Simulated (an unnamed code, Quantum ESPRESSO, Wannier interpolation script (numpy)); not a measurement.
# 1 ML V on W(110), 1 substrate layers: intrinsic Hall effects, part 2 of 2

Aim: the intrinsic anomalous Hall and Nernst conductivities of 1 ML V on W(110), 1 substrate layers, and how far they are converged.

unnamed code; PBEsol, plane waves, spinors with spin–orbit coupling; Wannier interpolation.

So far. Step 2 (Self-consistent run): The largest moment ends at 0.59 μB, far under the largest typed one.

### 4. Interpolation on dense meshes

Level of this step: Wannier interpolation of PBEsol plane-wave DFT on spinors with spin-orbit coupling, norm-conserving fully relativistic potentials; rigid bands, intrinsic parts; majority spin along the axis (Wannier interpolation script (numpy)).

The Berry curvature peaks sharply where spin–orbit coupling splits states near the Fermi energy, so the sum is repeated on finer meshes, and a temperature smooths the occupation step.

A script picks the subspace from the projections, lowers the spread by a short descent, and takes spin and orbital operators from the orthonormalised projections. Pairs of states closer than 0.02 eV are damped in the spin and orbital sums (the key broadening serves the optics alone). Meshes are rounded to multiples of the Wannier mesh, and the results are averaged over the point group, which imposes its zeros and equalities. The tops of the windows are set anew from the energies on the Wannier mesh. The cell holds 16.2 Å along the normal, vacuum included. Logs give S/cm of that cell; tables and results give the sheet's conductance, and components with a current or field along the normal have no meaning. The axis is that of the majority spin, which the programs print as a positive magnetization.

File berry.in:

```
seed = w
model = projections
fermi_energy = 1.69740
temperature = 300
threads = 2
electrons = 11
moments = -0.000 0.000 -0.027  0.000 -0.000 0.589
meshes = 45 45 1  100 100 1  150 150 1
reduce_mesh = true
outer_window = -5.31 38.85
frozen_window = -5.31 4.70
subspace_iterations = 15
spread_steps = 150
start = atomic
broadening = 0.2
plane = -0.5 -0.5 -0.0  1 0 0  0 1 0
plane_points = 61
node_window = 0.2
node_mesh = 14
tight_binding_limit = true
bands_file = bands.tsv
path = 0 0 0  0.5 -0.5 0  0.62500003 -0.37499997 0  0.37499997 0.37499997 0  0 0 0  0.5 0 0
check_window = 1.5
```

On the command line:

```console
python berry.py berry.in
```

The log of the run:

```text
Wannier interpolation of Berry-phase quantities

 bands 172, functions 36, k-points 25 (5 5 1), neighbours 8
 states in the outer window: 130 to 155; frozen: 20 to 23
 subspace: Omega_I = 32.8555 A^2 after 15 iterations; least singular value of the projections 5.82e-02; spread descent 53 steps; share on the trial orbitals 0.9606
 total spread 45.5097 A^2
   n      centre (A)                     spread (A^2)
   1    0.0000    0.0000    7.7703     1.3535
   2    0.0000    0.0000    7.7669     1.3571
   3    0.0000    0.0000    5.7674     1.3770
   4    0.0000    0.0000    5.7635     1.3769
   5    0.0000    0.0000    6.4877     1.7122
   6    0.0000    0.0000    6.4856     1.7103
[...]
sums are averaged over 4 operations of the point group (2 with time reversal)
 Fermi level of the model for 11 electrons at 300 K: 1.7091 eV (+12 meV from the typed one)

 bands on the path within 1.5 eV of the Fermi level: miss against the run's own, r.m.s. 18.6 meV, largest 124 meV (1393 levels)
 model ready after 8 s

 anomalous Hall conductivity at the Fermi level (S/cm)
   mesh            T = 0: yz          zx          xy    |  T: yz          zx          xy       seconds   points summed
   45   45    1          0.0         0.0       120.9  |         0.0         0.0        66.5       2.3      2025
  100  100    1          0.0         0.0       140.6  |         0.0         0.0        54.3       3.2      2775
  150  150    1          0.0         0.0       128.4  |         0.0         0.0        67.3       6.8      6025
 mesh 45 45 1: spin Hall z:xy x:yz y:zx    -462.4      -0.6      23.3; orbital    1732.7    -198.7     852.8; Nernst   0.000   0.000   0.105
 mesh 100 100 1: spin Hall z:xy x:yz y:zx    -451.9      -0.5      23.7; orbital    1688.2    -199.4     850.8; Nernst   0.000   0.000   0.430
 mesh 150 150 1: spin Hall z:xy x:yz y:zx    -456.1      -0.4      21.2; orbital    1698.6    -199.3     852.3; Nernst   0.000   0.000   0.544
 without the off-diagonal position elements, mesh 100 100 1, at T:         0.0         0.0        55.0
 largest part removed by the averaging on the shifted mesh 45 45 1 (noise of model and mesh): ahc 1, shc 24, ohc 27

 at the Fermi level, T = 300 K: states below 11.000, density of states 3.062 /eV a cell
 anomalous Nernst conductivity yz zx xy (A/(m K)):     0.000     0.000     0.544
 plasma energies xx yy zz (eV):    3.533    3.168    0.000
 spin moment of the model (muB):    0.000    0.000    0.678
 orbital moment about the atoms (muB):   0.0000   0.0000  -0.0022
 spin Hall conductivity ((hbar/e) S/cm); rows current, columns field
   x         0.0        0.0        0.0
             0.0        0.0       -0.4
             0.0       18.1        0.0
   y         0.0        0.0       11.7
             0.0        0.0        0.0
            21.2        0.0        0.0
   z         0.0     -456.1        0.0
           524.4        0.0        0.0
             0.0        0.0        0.0
 orbital (atom-centred) Hall conductivity ((hbar/e) S/cm); rows current, columns field
   x         0.0        0.0        0.0
             0.0        0.0     -199.3
             0.0    -1243.3        0.0
   y         0.0        0.0      214.5
             0.0        0.0        0.0
           852.3        0.0        0.0
   z         0.0     1698.6        0.0
         -1607.0        0.0        0.0
             0.0        0.0        0.0
 Berry curvature dipole D_ab:   0.0000  -0.0003   0.0000   0.0110   0.0000   0.0000   0.0000   0.0000   0.0000

[...]
curvature map on 61 x 61 points: largest |Omega| x y z (A^2)       21.7       28.4      720.6

 touching points of neighbouring bands within 0.2 eV: 0 found (0 s; the search isn't exhaustive)
    k (fractional)              lower band  E-EF (eV)  Chern number

 done after 26 s
```

Elapsed: 26 s, on 2 threads of Arm Neoverse V2, shared host; peak memory 0.48 GiB.

The model's spin moment lies too far from the self-consistent one (limit: 5 % plus 0.06 μB), so its sums are not taken as properties.

Read from the output:

```
least singular value of the projections            : 0.05815
miss along the path near the Fermi energy, r.m.s.  : 0.01856 eV
miss along the path near the Fermi energy, largest : 0.1238 eV
```

### 5. The same on the program's own minimised functions

The Hall conductivity doesn't hang on the choice of functions if both span the same states, so a second set is a check.

File berry.in:

```
seed = w
model = tb_file
fermi_energy = 1.69740
temperature = 300
threads = 2
electrons = 11
moments = -0.000 0.000 -0.027  0.000 -0.000 0.589
meshes = 45 45 1  100 100 1
all_quantities = false
reduce_mesh = true
bands_file = bands.tsv
path = 0 0 0  0.5 -0.5 0  0.62500003 -0.37499997 0  0.37499997 0.37499997 0  0 0 0  0.5 0 0
check_window = 1.5
```

On the command line:

```console
python berry.py berry.in
```

The log of the run:

```text
Wannier interpolation of Berry-phase quantities

 model read from w_tb: 36 functions, 47 lattice vectors, mesh 5 5 1
 total spread 35.0384 A^2
   n      centre (A)                     spread (A^2)
   1   -0.7516    0.0066    7.8505     1.0797
   2   -0.7424    0.0134    7.8117     1.0866
   3   -0.3833    0.0190    6.3019     1.3358
   4   -0.4138    0.0434    6.2878     1.3302
   5    0.7510    0.0066    7.8507     1.0790
   6    0.7422    0.0135    7.8117     1.0866
[...]
sums are averaged over 4 operations of the point group (2 with time reversal)
 Fermi level of the model for 11 electrons at 300 K: 1.7044 eV (+7 meV from the typed one)

 bands on the path within 1.5 eV of the Fermi level: miss against the run's own, r.m.s. 12.5 meV, largest 56 meV (1392 levels)
 model ready after 1 s

 anomalous Hall conductivity at the Fermi level (S/cm)
   mesh            T = 0: yz          zx          xy    |  T: yz          zx          xy       seconds   points summed
   45   45    1          0.0         0.0       188.8  |         0.0         0.0        53.5       0.9      2025
  100  100    1          0.0         0.0       224.1  |         0.0         0.0        92.2       1.3      2775
 largest part removed by the averaging on the shifted mesh 45 45 1 (noise of model and mesh): ahc 1

 at the Fermi level, T = 300 K: states below 11.001, density of states 3.038 /eV a cell
 anomalous Nernst conductivity yz zx xy (A/(m K)):     0.000     0.000     0.979

[...]
done after 3 s
```

Run time: 3.2 s. Hardware: 2 threads; peak memory 0.12 GiB; 5.6 s of CPU time.

This step gave:

```yaml
miss_along_the_path_near_the_fermi_energy_r_m_s: 0.01250 eV
total_spread: 35.04 Å²
```

On the same mesh the Hall value goes from 0.227 to 0.385 e²/h, a change of 70 %, on a mesh that isn't converged, so noise and choice aren't told apart. The Nernst value goes from 0.70 to 1.6 nA/K.

### 6. Summary of results

| Item | Value |
| --- | --- |
| Hall conductivities | none obtained |

What this shows: No Hall value is taken from this chain: the model's moment is off, as told above.

[Logs and program files are shortened in this print: banners, set-up blocks, solver, clock and traceback lines can be left out without a mark of their own.]

[Logs are printed without paths, hosts, clocks, repeated set-up lines and the standing remarks that a program may print on its own settings, such as how far it seeks lower states.]

[Hosts, paths, dates, database ids (printed as entryN), source tags and the programs' standing remarks are cut or masked in the printed files.]

[Where a cell is said to come from a database of computed structures, the database is the Materials Project.]

[Lattice constants of own cells that a recipe calls measured were typed without a cited source.]

[This study's Quantum ESPRESSO runs used version 7.5.]
